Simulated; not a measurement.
# Dielectric response of LiF (110) films, part 4 of 4

How well do thin rocksalt LiF (110) films screen a perpendicular field?

Plane-wave DFT, PBEsol, built-in PAW (set soft_1); PAW set soft_1 (the session's first sound run).

So far. Step 14 (Response with the atoms held, 16 atoms, units 8): The induced dipole is that of a conductor 6.26 Å thick. Step 15 (Relaxing the film, 24 atoms, units 12): The gap is 6.27 eV, with the valence edge 7.20 eV and the conduction edge 0.94 eV under the upper vacuum level.

## 17. Single point on the relaxed film, 24 atoms, units 12

The next thickness, treated alike, so that differences show the interior and the faces cancel.

The input, input.yaml:

```yaml
crystal:
  lattice:
    - [2.84964033, 0.0, 0.0]
    - [0.0, 4.03, 0.0]
    - [0.0, 0.0, 33.673021805]
  atoms:
    - { symbol: Li, position: [0.5, 0.5, 0.2742609456] }
    - { symbol: F, position: [0.5, 0.0, 0.2704796378] }
    - { symbol: Li, position: [0.0, 0.0, 0.3083138195] }
    - { symbol: F, position: [0.0, 0.5, 0.3103940412] }
    - { symbol: Li, position: [0.5, 0.5, 0.3542828083] }
    - { symbol: F, position: [0.5, 0.0, 0.3533913854] }
    - { symbol: Li, position: [0.0, 0.0, 0.3946121997] }
    - { symbol: F, position: [0.0, 0.5, 0.395053679] }
    - { symbol: Li, position: [0.5, 0.5, 0.4373120904] }
    - { symbol: F, position: [0.5, 0.0, 0.4370911361] }
    - { symbol: Li, position: [0.0, 0.0, 0.4788862419] }
    - { symbol: F, position: [0.0, 0.5, 0.4790259] }
    - { symbol: Li, position: [0.5, 0.5, 0.521113758] }
    - { symbol: F, position: [0.5, 0.0, 0.5209740998] }
    - { symbol: Li, position: [0.0, 0.0, 0.5626879093] }
    - { symbol: F, position: [0.0, 0.5, 0.5629088639] }
    - { symbol: Li, position: [0.5, 0.5, 0.6053878005] }
    - { symbol: F, position: [0.5, 0.0, 0.604946321] }
    - { symbol: Li, position: [0.0, 0.0, 0.6457171915] }
    - { symbol: F, position: [0.0, 0.5, 0.6466086151] }
    - { symbol: Li, position: [0.5, 0.5, 0.6916861798] }
    - { symbol: F, position: [0.5, 0.0, 0.6896059588] }
    - { symbol: Li, position: [0.0, 0.0, 0.7257390548] }
    - { symbol: F, position: [0.0, 0.5, 0.7295203628] }
kpoints:
  mp_grid: { grid: [10, 6, 1] }
hamiltonian:
  xc: pbesol
  pseudopotentials: { kind: paw, paw: { folder: soft_1 }, xc_functional: pbe }
scf:
  occupations: { method: fixed }
  convergence: { dr2_threshold: 1.0e-09 }
efield:
  axis: 3
  dipole_correction: true
  ramp_position: 0.97
  ramp_width: 0.06
output:
  eigenvalues: true
  dos: { projected: true, e_range: [-7, 7] }
  write_potential: true
  write_density: true
  volumetric_format: npy
checkpoint:
  write: end12.run
  compress: false
  write_wavefunctions: false
```

Started as:

```console
> dft run input.yaml --threads 4 --pin off --max-ram 8192MiB --backend cpu --events-out ev --progress --plain --runs-dir out
```

Numbers of over 12 decimals in the logs are rounded to 6 here.

The program printed:

```text
[...]
Crystal: 24 atoms, lattice volume = 386.703 Å³
Basis set: ecut = 420 eV, 7589 PW (Γ)
Bands: 84, of which v1, the nominal top of the filled ones, is band 60 counted from 1 (59 counted from 0)
Symmetry: 4 space group operations
k-points: 24 of 60
[...]
k-point 1: bands = [... 56 lower, -3.3656, -3.3629, -2.7722, -2.7718, 3.7384, 3.7425, 4.7935, 5.3269, ... 20 higher]
  k-point 2: bands = [... 56 lower, -3.3433, -3.3428, -2.7950, -2.7945, 4.4155, 4.4184, 5.5514, 6.0619, ... 20 higher]
  k-point 23: bands = [... 56 lower, -3.5229, -3.5222, -3.2401, -3.2396, 6.7768, 6.7771, 7.4963, 7.4965, ... 20 higher]
[key lines of the parts left out:]
SCF converged after 11 iterations
Free energy (F): -12077.549890 eV
Fermi energy:    -2.760256 eV
Dipole field:    D = -0.000008 V/Å  (p = -0.000017 e·Å, saw-weighted, corrected)
Work function:   Φ+ = 7.2020 eV   Φ− = 7.2018 eV
```

Wall time 41 s (4 threads of Arm Neoverse V1, shared host); peak memory 1.3 GiB.

Running mean over 1.425 Å of the planar mean; the ramp of the sawtooth is left out. Electron's electrostatic potential energy less the highest filled level against z:

z (Å), electron's electrostatic potential energy less the highest filled level (eV) and a bar from the least value:
```
        4       7.20 ##############################
        5       7.20 ##############################
        6       7.20 ##############################
        7       7.17 ##############################
        8       6.19 ##########################
        9       0.44 ######
       10      -1.06 
       11       0.31 #####
       12      -0.08 ####
       13      -0.25 ###
       14      -0.07 ####
       15      -0.14 ###
       16      -0.12 ####
       17      -0.12 ####
       18      -0.17 ###
       19      -0.08 ####
       20      -0.08 ####
       21      -0.35 ###
       22       0.13 ####
       23       0.01 ####
       24      -1.09 
       25       2.00 ###########
       26       6.93 #############################
       27       7.19 ##############################
       28       7.20 ##############################
       29       7.20 ##############################
       30       7.20 ##############################
```

The gap is 6.26 eV, with the valence edge 7.20 eV and the conduction edge 0.94 eV under the upper vacuum level.

## 18. Single point, 24 atoms, units 12, field 0.1 V/Å

input.yaml: that of step 17 with these lines changed.

```diff
@@ -37,3 +37,3 @@
   occupations: { method: fixed }
-  convergence: { dr2_threshold: 1.0e-09 }
+  convergence: { dr2_threshold: 1.0e-10 }
 efield:
@@ -41,7 +41,6 @@
   dipole_correction: true
-  ramp_position: 0.97
-  ramp_width: 0.06
+  ramp_position: 0.9627
+  ramp_width: 0.0746
+  amplitude: 0.1
 output:
-  eigenvalues: true
-  dos: { projected: true, e_range: [-7, 7] }
   write_potential: true
@@ -49,5 +48 @@
   volumetric_format: npy
-checkpoint:
-  write: end12.run
-  compress: false
-  write_wavefunctions: false
```

The program printed:

```text
[...]
Crystal: 24 atoms, lattice volume = 386.703 Å³
Basis set: ecut = 420 eV, 7589 PW (Γ)
Bands: 84, of which v1, the nominal top of the filled ones, is band 60 counted from 1 (59 counted from 0)
Symmetry: 4 space group operations
k-points: 24 of 60
[...]
k-point 0: bands = [... 56 lower, -3.1845, -3.1293, -3.0625, -2.3919, 2.9765, 3.9983, 4.0288, 5.2069, ... 20 higher]
  k-point 1: bands = [... 56 lower, -3.2159, -3.1411, -3.0320, -2.4031, 3.2153, 4.2400, 4.2771, 5.4635, ... 20 higher]
  k-point 2: bands = [... 56 lower, -3.2529, -3.1644, -2.9880, -2.4252, 3.9004, 4.9163, 5.0181, 6.1876, ... 20 higher]
  k-point 23: bands = [... 56 lower, -3.5547, -3.3875, -3.1596, -2.9041, 6.4278, 7.0965, 7.4371, 7.5047, ... 20 higher]
[key lines of the parts left out:]
SCF converged after 12 iterations
Free energy (F): -12077.552806 eV
Fermi energy:    -2.391942 eV
Dipole field:    D = 0.027301 V/Å  (p = 0.058344 e·Å, saw-weighted, corrected)
```

Elapsed: 41 s, on 4 threads; peak memory 1.3 GiB; 2.7 min of CPU time.

The dipole is 0.0583 e·Å, and the gap on the mesh 5.368 eV.

## 19. Single point, 24 atoms, units 12, field -0.1 V/Å

input.yaml: that of step 18 with these lines changed.

```diff
@@ -43,3 +43,3 @@
   ramp_width: 0.0746
-  amplitude: 0.1
+  amplitude: -0.1
 output:
```

The program printed:

```text
[...]
Crystal: 24 atoms, lattice volume = 386.703 Å³
Basis set: ecut = 420 eV, 7589 PW (Γ)
Bands: 84, of which v1, the nominal top of the filled ones, is band 60 counted from 1 (59 counted from 0)
Symmetry: 4 space group operations
k-points: 24 of 60
[...]
k-point 0: bands = [... 56 lower, -3.1848, -3.1288, -3.0630, -2.3924, 2.9772, 3.9981, 4.0289, 5.2072, ... 20 higher]
  k-point 1: bands = [... 56 lower, -3.2162, -3.1407, -3.0324, -2.4036, 3.2159, 4.2396, 4.2774, 5.4638, ... 20 higher]
  k-point 2: bands = [... 56 lower, -3.2533, -3.1639, -2.9884, -2.4257, 3.9010, 4.9158, 5.0185, 6.1878, ... 20 higher]
  k-point 23: bands = [... 56 lower, -3.5542, -3.3875, -3.1604, -2.9047, 6.4275, 7.0967, 7.4373, 7.5045, ... 20 higher]
[key lines of the parts left out:]
SCF converged after 12 iterations
Free energy (F): -12077.552809 eV
Fermi energy:    -2.392425 eV
Dipole field:    D = -0.027317 V/Å  (p = -0.058377 e·Å, saw-weighted, corrected)
```

Wall time 41 s (4 threads); peak memory 1.3 GiB.

The dipole is -0.0584 e·Å, and the gap on the mesh 5.370 eV.

## 20. Response with the atoms held, 24 atoms, units 12

This step: plane-wave DFT, PBEsol, built-in PAW (set soft_1); response to a field along the normal, atoms held; PAW set soft_1.

Local field over the applied field, running mean. From the potentials at -0.1 and 0.1 V/Å; running mean over 1.425 Å, taken twice. Local field over applied field against z:

z (Å), local field over applied field and a bar from the least value:
```
        5      1.000 ##############################
        6      0.995 ##############################
        7      0.956 ############################
        8      0.777 ##################
        9      0.517 ####
       10      0.449 
       11      0.485 ##
       12      0.480 ##
       13      0.477 ##
       14      0.481 ##
       15      0.480 ##
       16      0.480 ##
       17      0.480 ##
       18      0.480 ##
       19      0.481 ##
       20      0.481 ##
       21      0.476 ##
       22      0.484 ##
       23      0.476 ##
       24      0.447 
       25      0.590 ########
       26      0.855 ######################
       27      0.978 #############################
       28      0.998 ##############################
       29      1.000 ##############################
```

The induced dipole is that of a conductor 9.20 Å thick.

## 21. Field on, atoms free, 24 atoms, units 12, field 0.05 V/Å

This step: plane-wave DFT, PBEsol, built-in PAW (set soft_1); PAW set soft_1.

The same pair of relaxations in the field for this thickness.

input.yaml: that of step 19 with these lines changed.

```diff
@@ -41,5 +41,8 @@
   dipole_correction: true
-  ramp_position: 0.9627
-  ramp_width: 0.0746
-  amplitude: -0.1
+  ramp_position: 0.97
+  ramp_width: 0.06
+  amplitude: 0.05
+relax:
+  f_tol: 0.0006
+  max_steps: 70
 output:
```

The program printed:

```text
[...]
Crystal: 24 atoms, lattice volume = 386.703 Å³
Basis set: ecut = 420 eV, 7589 PW (Γ), exchange–correlation on 40×54×480 points (8 copies of the dense FFT grid, shifted against one another)
Bands: 84, of which v1, the nominal top of the filled ones, is band 60 counted from 1 (59 counted from 0)
Symmetry: 4 space group operations
k-points: 24 of 60
[...]
- { symbol: F, position: [0.0, 0.5, 0.562861] }
    - { symbol: Li, position: [0.5, 0.5, 0.605439] }
    - { symbol: F, position: [0.5, 0.0, 0.604914] }
    - { symbol: Li, position: [0.0, 0.0, 0.645791] }
    - { symbol: F, position: [0.0, 0.5, 0.646557] }
    - { symbol: Li, position: [0.5, 0.5, 0.691728] }
    - { symbol: F, position: [0.5, 0.0, 0.689595] }
    - { symbol: Li, position: [0.0, 0.0, 0.725828] }
    - { symbol: F, position: [0.0, 0.5, 0.729458] }
[key lines of the parts left out:]
SCF converged after 5 iterations
Free energy (F): -12077.550832 eV
Fermi energy:    -2.723652 eV
Dipole field:    D = 0.023438 V/Å  (p = 0.050089 e·Å, saw-weighted, corrected)
```

The job ended after 79 s (4 threads; peak memory 1.1 GiB).

No atom moved by 0.005 Å in the relaxation.

The relaxation took 4 steps and lowered the energy by 5.2e-4 eV; the largest force on the free atoms ends at 4.0e-4 eV/Å.

The dipole is 0.0501 e·Å, and the gap on the mesh 6.132 eV.

## 22. Relaxing in the field, 24 atoms, units 12, field -0.05 V/Å

The opposite sign, again from the field-free geometry; the difference of the two cancels what relaxes without a field.

input.yaml: that of step 21 with these lines changed.

```diff
@@ -43,3 +43,3 @@
   ramp_width: 0.06
-  amplitude: 0.05
+  amplitude: -0.05
 relax:
```

The program printed:

```text
[...]
Crystal: 24 atoms, lattice volume = 386.703 Å³
Basis set: ecut = 420 eV, 7589 PW (Γ), exchange–correlation on 40×54×480 points (8 copies of the dense FFT grid, shifted against one another)
Bands: 84, of which v1, the nominal top of the filled ones, is band 60 counted from 1 (59 counted from 0)
Symmetry: 4 space group operations
k-points: 24 of 60
[...]
- { symbol: F, position: [0.0, 0.5, 0.562969] }
    - { symbol: Li, position: [0.5, 0.5, 0.605356] }
    - { symbol: F, position: [0.5, 0.0, 0.604996] }
    - { symbol: Li, position: [0.0, 0.0, 0.645664] }
    - { symbol: F, position: [0.0, 0.5, 0.646684] }
    - { symbol: Li, position: [0.5, 0.5, 0.691676] }
    - { symbol: F, position: [0.5, 0.0, 0.689642] }
    - { symbol: Li, position: [0.0, 0.0, 0.725679] }
    - { symbol: F, position: [0.0, 0.5, 0.729614] }
[key lines of the parts left out:]
SCF converged after 5 iterations
Free energy (F): -12077.550832 eV
Fermi energy:    -2.723652 eV
Dipole field:    D = -0.023438 V/Å  (p = -0.050089 e·Å, saw-weighted, corrected)
```

Run time: 80 s. Hardware: 4 threads; peak memory 1.1 GiB; 5.3 min of CPU time.

Hardly anything moved in the relaxation; the energy changed by under 0.2 meV an atom.

The relaxation took 4 steps and lowered the energy by 5.2e-4 eV; the largest force on the free atoms ends at 4.0e-4 eV/Å.

The dipole is -0.0501 e·Å, and the gap on the mesh 6.132 eV.

## 23. Response with the atoms relaxed, 24 atoms, units 12

This step: plane-wave DFT, PBEsol, built-in PAW (set soft_1); response to a field along the normal, atoms relaxed; PAW set soft_1.

Numbers from this step:

| Item | Value |
| --- | --- |
| equivalent conductor thickness p/(ε₀AE) | 15.78 Å |
| inner field over outer field | 0.1114 |
| local ε in the middle | 8.974 |

Local field over the applied field, running mean. From the potentials at -0.05 and 0.05 V/Å; running mean over 1.425 Å, taken twice. The local field over applied field by z:

```tsv
z (Å)	local field over applied field
5	1.000
6	0.995
7	0.928
8	0.580
9	0.225
10	0.0251
11	0.168
12	0.109
13	0.0810
14	0.127
15	0.0968
16	0.100
17	0.116
18	0.0929
19	0.108
20	0.120
21	0.0705
22	0.147
23	0.124
24	0.0281
25	0.333
26	0.699
27	0.973
28	0.998
29	1.000
```

The induced dipole is that of a conductor 15.78 Å thick.

## 24. Electronic ε from the series

This step: plane-wave DFT, PBEsol, built-in PAW (set soft_1); permittivity from the thickness series, atoms held; PAW set soft_1.

Each added layer adds t(1 − 1/ε) to the dipole term, so the slope against thickness gives ε without a choice of where the film ends.

This step gave:

| Quantity | Value |
| --- | --- |
| slope | 0.5190 |
| intercept of the fit | 1.172 Å |
| ε of the interior | 2.079 |

Equivalent conductor thickness against distance between the outer atoms:

```tsv
distance between the outer atoms (Å)	equivalent conductor thickness (Å)
5.57	4.06
9.81	6.26
15.46	9.20
```

By hand, from the thinnest and the thickest film: slope = (9.196 − 4.062) / (15.457 − 5.566) = 0.519, so ε = 1/(1 − 0.519) = 2.08.

## 25. Static ε from the series

This step: plane-wave DFT, PBEsol, built-in PAW (set soft_1); permittivity from the thickness series, atoms relaxed; PAW set soft_1.

The same fit for the relaxed films. The nearer its slope lies to 1, the more ε hangs on small errors.

Numbers from this step:

```yaml
slope: 0.8838
intercept_of_the_fit: 2.122 Å
eps_of_the_interior: 8.609
```

Equivalent conductor thickness against distance between the outer atoms:

```tsv
distance between the outer atoms (Å)	equivalent conductor thickness (Å)
5.57	7.04
15.46	15.8
```

By hand, from the thinnest and the thickest film: slope = (15.785 − 7.042) / (15.458 − 5.566) = 0.884, so ε = 1/(1 − 0.884) = 8.61. One nm of such a film has the capacitance of 3.9/8.61 = 0.45 nm of SiO₂ (its equivalent oxide thickness).

## 26. A changed input

This step: plane-wave DFT, PBEsol, built-in PAW.

System of this step: LiF (110), 5 units. The cell holds 10 atoms: 5 Li and 5 F. Cell: a = 2.850 Å, b = 4.030 Å, c = 23.699 Å, α = 90.0°, β = 90.0°, γ = 90.0°. It derives from LiF (rocksalt LiF). Vacuum lies along c.

An input spoilt on purpose, to show how the run answers: it repeats the earlier run at 0.1 V/Å, 5 units with efield.amplitude from 0.1 to 0 and efield.dipole_correction from true to false, and scf.max_iter set to 100.

input.yaml, the sections that differ from step 22:

```yaml
crystal:
  lattice:
    - [2.84964033, 0.0, 0.0]
    - [0.0, 4.03, 0.0]
    - [0.0, 0.0, 23.6992806564]
  atoms:
    - { symbol: Li, position: [0.5, 0.5, 0.3876061969] }
    - { symbol: F, position: [0.5, 0.0, 0.3825743823] }
    - { symbol: Li, position: [0.0, 0.0, 0.4370066013] }
    - { symbol: F, position: [0.0, 0.5, 0.4393532518] }
    - { symbol: Li, position: [0.5, 0.5, 0.500000001] }
    - { symbol: F, position: [0.5, 0.0, 0.499999996] }
    - { symbol: Li, position: [0.0, 0.0, 0.5629934006] }
    - { symbol: F, position: [0.0, 0.5, 0.5606467452] }
    - { symbol: Li, position: [0.5, 0.5, 0.6123938057] }
    - { symbol: F, position: [0.5, 0.0, 0.6174256191] }
scf:
  occupations: { method: fixed }
  convergence: { dr2_threshold: 1.0e-10 }
  max_iter: 100
efield:
  axis: 3
  dipole_correction: false
  ramp_position: 0.9491
  ramp_width: 0.1018
  amplitude: 0
# kpoints, hamiltonian, output: as in step 22
# relax: removed
```

The program printed:

```text
Error: invalid value for `efield.amplitude`: is zero with dipole_correction: false — the section would apply nothing; set a non-zero amplitude, enable dipole_correction, or remove the block
```

Elapsed: 0.02 s, on 4 threads; peak memory 0.023 GiB.

The input was rejected at the start.

The program's message: “Error: invalid value for `efield.amplitude`: is zero with dipole_correction: false — the section would apply nothing; set a non-zero amplitude, enable dipole_correction, or remove the block”

The fault put into the input: a field block that applies nothing.

## 27. Varying the input

This step: plane-wave DFT, PBEsol, built-in PAW (set soft_1), but for the change named below.

Another changed input: it repeats the earlier run at 0.1 V/Å, 5 units with hamiltonian.xc from pbesol to pbe and kpoints.mp_grid.grid from [10, 6, 1] to [15, 9, 1].

input.yaml: that of step 26 with these lines changed.

```diff
@@ -17,6 +17,6 @@
 kpoints:
-  mp_grid: { grid: [10, 6, 1] }
+  mp_grid: { grid: [15, 9, 1] }
 hamiltonian:
-  xc: pbesol
-  pseudopotentials: { kind: paw, paw: { folder: soft_1 }, xc_functional: pbe }
+  xc: pbe
+  pseudopotentials: { kind: paw, paw: { folder: soft_1 } }
 scf:
@@ -24,9 +24,8 @@
   convergence: { dr2_threshold: 1.0e-10 }
-  max_iter: 100
 efield:
   axis: 3
-  dipole_correction: false
+  dipole_correction: true
   ramp_position: 0.9491
   ramp_width: 0.1018
-  amplitude: 0
+  amplitude: 0.1
 output:
```

The program printed:

```text
[...]
Crystal: 10 atoms, lattice volume = 272.164 Å³
Basis set: ecut = 420 eV, 5335 PW (Γ)
Bands: 35, of which v1, the nominal top of the filled ones, is band 25 counted from 1 (24 counted from 0)
Symmetry: 4 space group operations
k-points: 40 of 135
[...]
SCF iter   1: F=—  HF=-5084.104262 eV  |F-HF|=—  |Δ(HF+E_count)|=         —  Δρ=6.53e-2  dr2=1.22e1  ethr=3.10e-3  p=0.053 e·Å  D=3.53e-2 V/Å  ΔV_dip=-0.84 eV  dr2_dipole=8.63e-4  V_vac-E_F(+/−)=15.60/14.38 eV  ⟨swp⟩=5.6  Hψ=5641  notcnv=0  defer=295
[...]
SCF iter  12: F=-5079.782713 eV  HF=-5079.782713 eV  |F-HF|=1.82e-11  |Δ(HF+E_count)|=  2.50e-10  Δρ=9.01e-8  dr2=7.54e-12  ethr=1.00e-12  p=0.026 e·Å  D=1.70e-2 V/Å  ΔV_dip=-0.40 eV  dr2_dipole=3.60e-15  V_vac-E_F(+/−)=7.79/6.14 eV  ⟨swp⟩=13.9  Hψ=8358  notcnv=0
SCF 1 converged in 12 iterations: F = -5079.782713 eV  dr2 = 7.54e-12
[...]
SCF converged after 12 iterations
[...]
Free energy (F): -5079.782713 eV
[...]
Internal energy: -5079.782713 eV  (E = F + TS)
E sigma→0 (E₀):  -5079.782713 eV
Fermi energy:    -4.355602 eV
Dipole field:    D = 0.017025 V/Å  (p = 0.025606 e·Å, saw-weighted, corrected)
Work function:   not extracted (applied field tilts the vacuum); planar V_es + V_field profile in the machine report
[...]
--- Band table (eV; the first three rows and the last of 40) ---
  k-point 0: bands = [... 21 lower, -5.1184, -4.9780, -4.6213, -4.3556, 1.3205, 1.8749, 2.4300, 3.4988, ... 6 higher]
  k-point 1: bands = [... 21 lower, -5.1301, -4.9700, -4.6258, -4.3600, 1.4261, 1.9793, 2.5428, 3.6092, ... 6 higher]
  k-point 2: bands = [... 21 lower, -5.1623, -4.9555, -4.6370, -4.3708, 1.7377, 2.2862, 2.8792, 3.9382, ... 6 higher]
  k-point 39: bands = [... 21 lower, -5.3768, -5.2603, -5.1482, -4.7421, 4.8118, 5.3916, 6.4971, 7.0447, ... 6 higher]
```

Wall time 16 s (4 threads); peak memory 0.69 GiB; 62 s of CPU time.

Numbers from this step:

```
gap on the k-mesh       : 5.676 eV
dipole along the normal : 0.02561 e·Å
```

```tsv
quantity	this run	earlier run	difference
dipole along the normal (e·Å)	0.02561	0.02578	-1.8e-4
gap on the k-mesh (eV)	5.676	5.795	-0.12
```

What moves beyond 0.01 in its unit (for the dipole 0.5 % and 5e-5 e·Å): gap on the k-mesh (-0.119 eV) and dipole along the normal (-0.000176 e·Å).

## 28. Summary of results

```
electronic ε from the thickness series : 2.08
static ε from the thickness series     : 8.61
local electronic ε, middle of 12 units : 2.08
```

What this shows: The films give an electronic ε of 2.08 and a static ε of 8.61. The slope of the series and the field inside the thickest film give 2.08 and 2.08, in agreement. Ions raise ε from 2.08 to 8.61. The static value rests on two thicknesses alone. The in-plane lattice constants are held at typed bulk values. Semilocal functionals tend to overestimate the electronic ε a little.

[Logs are printed without paths, hosts, clocks, repeated set-up lines and the standing remarks that a program may print on its own settings, such as how far it seeks lower states.]

[Hosts, paths, dates, database ids (printed as entryN), source tags and the programs' standing remarks are cut or masked in the printed files.]

[Maps of the electrostatic potential energy from the program leave out the sawtooth potential of an applied field or a dipole correction, so their vacuum need not be flat; planar profiles and work functions include it.]
